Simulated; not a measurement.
## How settings change the result for AlP(100) slab, H on both faces (288 atoms)

One fixed geometry of AlP(100) slab, H on both faces (288 atoms) is solved on a ladder of settings. A setting counts as converged where the r.m.s. difference of forces stays under 1 % of the r.m.s. force.

Main program and level: unnamed code; Kohn-Sham DFT, PBE, PAW (set soft_2), plane waves.

Most raw output is cut from this account.

## Step 1: The starting structure

The cell holds 288 atoms: 126 Al, 126 P and 36 H. Cell: a = 11.589 Å, b = 11.589 Å, c = 48.607 Å, α = 90.0°, β = 90.0°, γ = 90.0°. It derives from AlP (zinc-blende). Zinc-blende AlP (a = 5.463 Å), (100) slab of 28 atomic planes, 3 x 3 surface cells, H on the broken bonds of both faces, 10 Å of vacuum; displaced by a Gaussian of 0.02 Å. Regions: slab, 252 atoms (126 Al and 126 P); hydrogen, 36 atoms (36 H). Vacuum lies along c.

Limits known from the start: Caps of real hydrogen don't mimic the fractional bonds of a polar compound, so surface states and strained caps may belong to the model. Beside vacuum, support functions can miss their usual error bounds without a warning. Only the Γ point is sampled, in a cell whose shortest periodic width is 12 Å.

## Step 2: Plane-wave single point

The first run fixes the reference, at a cutoff of 420 eV.

input.yaml reads:

```yaml
crystal:
  lattice:
    - [11.58877, 0.0, 0.0]
    - [0.0, 11.58877, 0.0]
    - [0.0, 0.0, 48.6073]
  atoms:
    - { symbol: Al, position: [0.26542, 0.16781, 0.14734] }
    - { symbol: P, position: [0.26796, 0.33433, 0.12069] }
    - { symbol: Al, position: [0.10083, 0.33669, 0.20406] }
    - { symbol: P, position: [0.10318, 0.16805, 0.17597] }
    - { symbol: Al, position: [0.26675, 0.16846, 0.25966] }
    - { symbol: P, position: [0.26358, 0.33514, 0.23223] }
    - { symbol: Al, position: [0.10008, 0.33338, 0.31672] }
    - { symbol: P, position: [0.09837, 0.16726, 0.28811] }
    - { symbol: Al, position: [0.26592, 0.16661, 0.37209] }
    - { symbol: P, position: [0.26851, 0.33673, 0.34455] }
    - { symbol: Al, position: [0.10175, 0.00063, 0.42957] }
    - { symbol: P, position: [0.10453, 0.17098, 0.40084] }
    - { symbol: Al, position: [0.26701, 0.16857, 0.4849] }
    - { symbol: P, position: [0.26378, 0.33364, 0.45648] }
    - { symbol: Al, position: [0.10155, 0.33348, 0.54045] }
    - { symbol: P, position: [0.10161, 0.16929, 0.5135] }
    - { symbol: Al, position: [0.26747, 0.16558, 0.59729] }
    - { symbol: P, position: [0.26664, 0.33179, 0.56856] }
    - { symbol: Al, position: [0.10172, 0.33221, 0.65395] }
    - { symbol: P, position: [0.10191, 0.16912, 0.62543] }
    - { symbol: Al, position: [0.26679, 0.16703, 0.70981] }
    - { symbol: P, position: [0.26701, 0.33459, 0.6822] }
    - { symbol: Al, position: [0.10104, 0.33355, 0.76666] }
    - { symbol: P, position: [0.09711, 0.16944, 0.73735] }
    - { symbol: Al, position: [0.26736, 0.16842, 0.82176] }
    - { symbol: P, position: [0.26953, 0.33256, 0.7942] }
    - { symbol: Al, position: [0.10031, 0.33537, 0.87821] }
    - { symbol: P, position: [0.10022, 0.16357, 0.85058] }
    - { symbol: Al, position: [0.26509, 0.50005, 0.14761] }
    - { symbol: P, position: [0.26338, 0.66915, 0.11969] }
    - { symbol: Al, position: [0.09998, 0.66405, 0.20386] }
    - { symbol: P, position: [0.09891, 0.49995, 0.17563] }
    [... 250 atom lines left out ...]
    - { symbol: H, position: [0.8799, 0.66584, 0.89734] }
    - { symbol: H, position: [0.65315, 0.66888, 0.89739] }
    - { symbol: H, position: [0.03198, 0.99879, 0.10298] }
    - { symbol: H, position: [0.83139, 0.99857, 0.10294] }
    - { symbol: H, position: [0.87365, 0.00035, 0.89725] }
    - { symbol: H, position: [0.65346, 0.0006, 0.89682] }
kpoints:
  mp_grid: { grid: [1, 1, 1] }
hamiltonian:
  xc: pbe
scf:
  occupations: { method: gaussian, width: 0.05 }
output:
  forces: true
  populations: true
  dos:
    method: { smearing: { sigma: 0.15 } }
    de: 0.1
    projected:
      site_lists:
        Al: [Al]
        H: [H]
        P: [P]
        hydrogen: [252, 253, 254, 255, 256, 257, 258, 259, 260, 261, 262, 263, 264, 265, 266, 267, 268, 269, 270, 271, 272, 273, 274, 275, 276, 277, 278, 279, 280, 281, 282, 283, 284, 285, 286, 287]
  eigenvalues: true
  write_density: true
  write_potential: true
  volumetric_format: npy
  elf: true
```

Started as:

```console
dft run input.yaml --threads 8 --pin off --max-ram 15872MiB --backend cpu --events-out ev --progress --plain --runs-dir out
```

Elapsed: 7 min, on 8 threads of Arm Neoverse V1, shared host; peak memory 11 GiB.

The program notes that the exchange-correlation potential is rough where the density is thin.

The run gave:

| Property | Result |
| --- | --- |
| free energy | -163626.2079 eV |
| free energy per atom | -568.1466 eV/atom |
| SCF cycles | 44 |
| r.m.s. force component | 0.3446 eV/Å |
| longest force | 1.837 eV/Å |
| Fermi energy | 4.612 eV |
| levels partly filled by over 2 per cent | 6 |
| spilling of the projection | 0.008671 |

The r.m.s. force component of 0.34 eV/Å sets the scale for the differences below.

## Step 3: Support functions high

The cell is solved in localised support functions.

This step: Kohn-Sham DFT, PBE, PAW (set soft_2), localised support functions (high).

input.yaml, the sections that differ from step 2:

```yaml
scf:
  occupations: { method: gaussian, width: 0.05 }
  eigensolver: { kind: { support_functions: { accuracy: high } } }
  mixing: { beta: 0.2 }
  max_iter: 150
output:
  forces: true
  populations: true
  dos:
    method: { smearing: { sigma: 0.15 } }
    de: 0.1
    projected:
      site_lists:
        Al: [Al]
        H: [H]
        P: [P]
        hydrogen: [252, 253, 254, 255, 256, 257, 258, 259, 260, 261, 262, 263, 264, 265, 266, 267, 268, 269, 270, 271, 272, 273, 274, 275, 276, 277, 278, 279, 280, 281, 282, 283, 284, 285, 286, 287]
# crystal, kpoints, hamiltonian: as in step 2
```

Run time: 1.8 s. Hardware: 8 threads; peak memory 0.9 GiB.

The run ended with an error.

The program's message: “Error: memory limit exceeded: the `scf loop` phase needs 17.79 GiB against the run's memory maximum of 15.50 GiB; largest carriers: support functions 12.25 GiB, kept support functions 2.06 GiB, densit …”

The refusal is over memory: the job needs 17.79 GiB where 15.50 GiB were allowed.

## Step 4: Support functions high

After the refusal for memory the run is tried again with basis.xc_grid typed, in the hope of saving memory. Against the reference, the basis becomes support functions and the exchange-correlation grid changes.

Changes to input.yaml since step 3:

```diff
@@ -28 +28,3 @@
         hydrogen: [252, 253, 254, 255, 256, 257, 258, 259, 260, 261, 262, 263, 264, 265, 266, 267, 268, 269, 270, 271, 272, 273, 274, 275, 276, 277, 278, 279, 280, 281, 282, 283, 284, 285, 286, 287]
+basis:
+  xc_grid: 1
```

Wall time 1.8 s (8 threads); peak memory 0.91 GiB.

The run ended with an error.

The program's message: “Error: memory limit exceeded: the `scf loop` phase needs 17.70 GiB against the run's memory maximum of 15.50 GiB; largest carriers: support functions 12.25 GiB, kept support functions 2.06 GiB, densit …”

The refusal is over memory: the job needs 17.70 GiB where 15.50 GiB were allowed.

## Step 5: Support functions medium

With localised support functions most steps grow linearly with size, though the diagonalisation grows faster unless the density matrix is cut; this run measures error and cost at this size.

This step: Kohn-Sham DFT, PBE, PAW (set soft_2), localised support functions (medium).

input.yaml, the sections that differ from step 4:

```yaml
scf:
  occupations: { method: gaussian, width: 0.05 }
  eigensolver: { kind: { support_functions: { accuracy: medium } } }
  mixing: { beta: 0.2 }
  max_iter: 150
output:
  forces: true
  populations: true
  dos:
    method: { smearing: { sigma: 0.1 } }
    de: 0.1
    projected:
      site_lists:
        Al: [Al]
        H: [H]
        P: [P]
        hydrogen: [252, 253, 254, 255, 256, 257, 258, 259, 260, 261, 262, 263, 264, 265, 266, 267, 268, 269, 270, 271, 272, 273, 274, 275, 276, 277, 278, 279, 280, 281, 282, 283, 284, 285, 286, 287]
# crystal, kpoints, hamiltonian: as in step 4
# basis: removed
```

Run time: 13 min. Hardware: 8 threads; peak memory 7.4 GiB; 1.6 h of CPU time.

The program notes that the band table was not solved further than the SCF left it and it switched symmetry off.

Keys that differ from the reference: support_functions.accuracy = "medium", scf.max_iter = 150 and scf.mixing.beta = 0.2.

Forces differ from the reference by 0.83 meV/Å r.m.s., 0.24 % of their size, well within a tolerance of 1 %; the energy by -0.76 meV/atom.

## Step 6: Functional revPBE

This functional strengthens the gradient correction of exchange, which tends to weaken binding against PBE.

This step: Kohn-Sham DFT, revPBE, PAW (set soft_2), plane waves.

input.yaml, the sections that differ from step 5:

```yaml
hamiltonian:
  xc: revpbe
scf:
  occupations: { method: gaussian, width: 0.05 }
output:
  forces: true
  populations: true
  dos:
    method: { smearing: { sigma: 0.08 } }
    de: 0.1
    projected:
      site_lists:
        Al: [Al]
        H: [H]
        P: [P]
        hydrogen: [252, 253, 254, 255, 256, 257, 258, 259, 260, 261, 262, 263, 264, 265, 266, 267, 268, 269, 270, 271, 272, 273, 274, 275, 276, 277, 278, 279, 280, 281, 282, 283, 284, 285, 286, 287]
  eigenvalues: true
# crystal, kpoints: as in step 5
```

Wall time 7.9 min (8 threads); peak memory 11 GiB.

Forces differ from the reference by 13 meV/Å r.m.s., 3.9 % of their size.

## Step 7: Cutoff 250 eV

The basis is cut, and this run measures the price in accuracy. It goes from 420 to 250 eV.

This step: Kohn-Sham DFT, PBE, PAW (set soft_2), plane waves.

Changes to input.yaml since step 6:

```diff
@@ -10,3 +10,3 @@
 hamiltonian:
-  xc: revpbe
+  xc: pbe
 scf:
@@ -26 +26,3 @@
   eigenvalues: true
+basis:
+  ecutwfc: "250 eV"
```

Elapsed: 3.4 min, on 8 threads; peak memory 5.5 GiB; 26 min of CPU time.

The program notes that the cutoff lies under the one recommended for these potentials.

Forces differ from the reference by 31 meV/Å r.m.s., 8.9 % of their size, far over a tolerance of 1 %; the energy by +122 meV/atom. The setting is coarser than the default on purpose.

## Step 8: Isolated slab (cell lengthened by the program)

Periodic images along the normal couple through the vacuum; this run cuts them off.

Changes to input.yaml since step 7:

```diff
@@ -7,2 +7,3 @@
     [... the 288 atom lines of step 2 ...]
+  periodic: [true, true, false]
 kpoints:
@@ -15,3 +16,3 @@
   forces: true
-  populations: true
+  populations: intrinsic
   dos:
@@ -26,3 +27,4 @@
   eigenvalues: true
-basis:
-  ecutwfc: "250 eV"
+  write_density: true
+  write_potential: true
+  volumetric_format: npy
```

Wall time 29 min (8 threads); peak memory 14 GiB; 3.6 h of CPU time.

The program notes that it cut back its work space to fit the memory limit and it set the height of the cell itself.

Forces differ from the reference by 20 meV/Å r.m.s., 5.7 % of their size; the energy by +1.2 meV/atom. It took 29 min and 38 cycles; the reference's time can't be set against it, since the two runs asked for unlike analyses.

Numbers from this run:

- free energy: -163625.8753 eV
- free energy per atom: -568.1454 eV/atom
- SCF cycles: 38
- r.m.s. force component: 0.3493 eV/Å
- longest force: 1.824 eV/Å
- Fermi energy: -3.084 eV
- levels partly filled by over 2 per cent: 7
- potential 4.5 Å over the upper face: 4.502 eV
- potential 4.5 Å under the lower face: 1.665 eV

Length of the force by element:

| element | coordination | atoms | mean length of the force (eV/Å) | spread | least | most |
| --- | --- | --- | --- | --- | --- | --- |
| Al | all | 126 | 0.503 | 0.236 | 0.0925 | 1.52 |
| H | all | 36 | 0.677 | 0.284 | 0.289 | 1.33 |
| P | all | 126 | 0.536 | 0.293 | 0.102 | 1.82 |

Intrinsic-atomic-orbital charges by element:

| element | coordination | atoms | mean charge (e) | spread | least | most |
| --- | --- | --- | --- | --- | --- | --- |
| Al | all | 126 | 0.383 | 0.0291 | 0.288 | 0.456 |
| H | all | 36 | -0.0714 | 0.0491 | -0.139 | -0.0051 |
| P | all | 126 | -0.362 | 0.0989 | -0.415 | 0.022 |

By region:

| region | atoms | mean length of the force (eV/Å) | net charge (e) |
| --- | --- | --- | --- |
| slab | 252 | 0.52 | 2.57 |
| hydrogen | 36 | 0.677 | -2.57 |

States in the cell by windows of 0.5 eV, zero at the Fermi level; the larger projections on atomic orbitals stand beside the total:

| from (eV) | to (eV) | total | P p | Al p | Al s | P s |
| --- | --- | --- | --- | --- | --- | --- |
| -10 | -9.5 | 0.3 | 0.1 | 0.0 | 0.0 | 0.0 |
| -9.5 | -9 | 11.1 | 4.7 | 0.2 | 0.2 | 0.4 |
| -9 | -8.5 | 0.6 | 0.3 | 0.0 | 0.0 | 0.0 |
| -8.5 | -8 | 1.8 | 0.9 | 0.1 | 0.4 | 0.1 |
| -8 | -7.5 | 20.2 | 9.0 | 1.1 | 5.3 | 0.6 |
| -7.5 | -7 | 8.2 | 4.0 | 1.1 | 1.9 | 0.3 |
| -7 | -6.5 | 57.0 | 26.4 | 6.5 | 13.4 | 1.4 |
| -6.5 | -6 | 73.6 | 41.2 | 7.6 | 20.9 | 2.7 |
| -6 | -5.5 | 57.2 | 32.5 | 6.8 | 12.7 | 4.1 |
| -5.5 | -5 | 47.3 | 28.0 | 8.8 | 6.3 | 3.3 |
| -5 | -4.5 | 62.4 | 37.6 | 17.1 | 3.7 | 2.2 |
| -4.5 | -4 | 58.1 | 36.3 | 15.4 | 3.1 | 1.4 |
| -4 | -3.5 | 59.7 | 38.7 | 15.8 | 2.5 | 0.8 |
| -3.5 | -3 | 89.1 | 61.6 | 23.3 | 2.0 | 0.8 |
| -3 | -2.5 | 101.4 | 72.9 | 25.0 | 1.4 | 0.7 |
| -2.5 | -2 | 66.0 | 50.6 | 13.1 | 0.8 | 0.4 |
| -2 | -1.5 | 53.4 | 39.2 | 9.9 | 0.8 | 0.2 |
| -1.5 | -1 | 18.4 | 14.1 | 2.8 | 0.2 | 0.1 |
| -1 | -0.5 | 1.8 | 0.2 | 0.9 | 0.1 | 0.2 |
| -0.5 | 0 | 7.4 | 1.4 | 2.1 | 0.3 | 0.5 |
| 0 | 0.5 | 34.1 | 5.5 | 11.3 | 2.9 | 4.4 |
| 0.5 | 1 | 25.6 | 2.7 | 10.7 | 4.2 | 3.3 |
| 1 | 1.5 | 58.4 | 8.3 | 21.1 | 9.4 | 6.5 |
| 1.5 | 2 | 95.3 | 13.1 | 30.8 | 18.0 | 12.1 |
| 2 | 2.5 | 81.1 | 12.1 | 24.0 | 15.0 | 8.7 |
| 2.5 | 3 | 63.1 | 9.9 | 21.9 | 8.6 | 3.7 |

The curve was stored every 0.100 eV, coarse against its broadening of 0.08 eV, so these counts are rough.

Between -15 and -10 eV lie 252 more states.

The levels nearest the highest filled one (over half full), pooled over k-points and spins:

| level less the highest filled one (eV) | occupation |
| --- | --- |
| -1.27 | 2 |
| -1.23 | 2 |
| -1.20 | 2 |
| -1.17 | 2 |
| -0.531 | 2 |
| 0 | 1.51 |
| 0.0302 | 0.871 |
| 0.0358 | 0.749 |
| 0.0492 | 0.484 |
| 0.0686 | 0.212 |
| 0.0822 | 0.103 |
| 0.0931 | 0.052 |

Planar average of the electrostatic potential energy along the normal, with the Fermi level as zero, after a running mean with a triangular window 4 Å wide at its base:

| height (Å) | potential energy (eV) |
| --- | --- |
| 0.0 | 1.67 |
| 2.8 | 1.51 |
| 5.9 | -5.12 |
| 8.7 | -5.24 |
| 11.5 | -4.86 |
| 14.3 | -4.64 |
| 17.4 | -4.42 |
| 20.2 | -4.33 |
| 23.0 | -4.26 |
| 25.9 | -4.13 |
| 28.9 | -4.05 |
| 31.8 | -3.95 |
| 34.6 | -3.92 |
| 37.4 | -3.78 |
| 40.5 | -3.84 |
| 43.3 | -0.56 |
| 46.1 | 4.44 |
| 48.9 | 4.50 |
| 52.0 | 4.50 |
| 54.8 | 4.50 |
| 57.6 | 4.50 |
| 60.4 | 4.50 |
| 63.5 | 4.50 |
| 66.3 | 4.50 |
| 69.1 | 4.50 |
| 71.9 | 4.50 |
| 75.0 | 2.91 |
| 77.8 | 1.67 |
| 80.7 | 1.67 |
| 83.5 | 1.67 |
| 86.6 | 1.67 |
| 89.4 | 1.67 |
| 92.2 | 1.67 |
| 95.0 | 1.67 |
| 98.1 | 1.67 |
| 100.9 | 1.67 |

## Step 9: Cutoff 300 eV

A lower cutoff means fewer plane waves; the question is what that does to the forces. It goes from 420 to 300 eV.

Changes to input.yaml since step 8:

```diff
@@ -7,3 +7,2 @@
     [... the 288 atom lines of step 2 ...]
-  periodic: [true, true, false]
 kpoints:
@@ -16,5 +15,5 @@
   forces: true
-  populations: intrinsic
+  populations: true
   dos:
-    method: { smearing: { sigma: 0.08 } }
+    method: { smearing: { sigma: 0.1 } }
     de: 0.1
@@ -27,4 +26,3 @@
   eigenvalues: true
-  write_density: true
-  write_potential: true
-  volumetric_format: npy
+basis:
+  ecutwfc: "300 eV"
```

Wall time 4.3 min (8 threads); peak memory 6.9 GiB.

Forces differ from the reference by 11 meV/Å r.m.s., 3.1 % of their size, over a tolerance of 1 %; the energy by +34 meV/atom. The setting is coarser than the default on purpose.

Runs without a result: support functions high (refused); support functions high (refused).

## Step 10: All settings compared

Each row is set against the plane-wave reference (Kohn-Sham DFT, PBE, PAW (set soft_2), plane waves; r.m.s. force component 0.345 eV/Å). Energies are set beside the reference only for runs with its functional, potentials and electron count. Times are for 8 threads of Arm Neoverse V1, shared host. The reference's time includes ELF and grids, which some other runs skip.

| run | Δ force, r.m.s. (meV/Å) | share of r.m.s. force (%) | Δ energy (meV/atom) | cycles | time | host memory (GiB) |
| --- | --- | --- | --- | --- | --- | --- |
| reference | - | - | - | 44 | 7 min | 11 |
| support functions medium | 0.831 | 0.241 | -0.762 | 51 | 13 min | 7.4 |
| functional revPBE | 13.3 | 3.85 | - | 53 | 7.9 min | 11 |
| cutoff 250 eV | 30.7 | 8.90 | 122 | 45 | 3.4 min | 5.5 |
| isolated slab (cell lengthened by the program) | 19.6 | 5.68 | 1.15 | 38 | 29 min | 14 |
| cutoff 300 eV | 10.7 | 3.09 | 34.0 | 45 | 4.3 min | 6.9 |

(Continued in part 2 of 2.)

[Logs are printed without paths, hosts, clocks, repeated set-up lines and the standing remarks that a program may print on its own settings, such as how far it seeks lower states.]

[Hosts, paths, dates, database ids (printed as entryN), source tags and the programs' standing remarks are cut or masked in the printed files.]
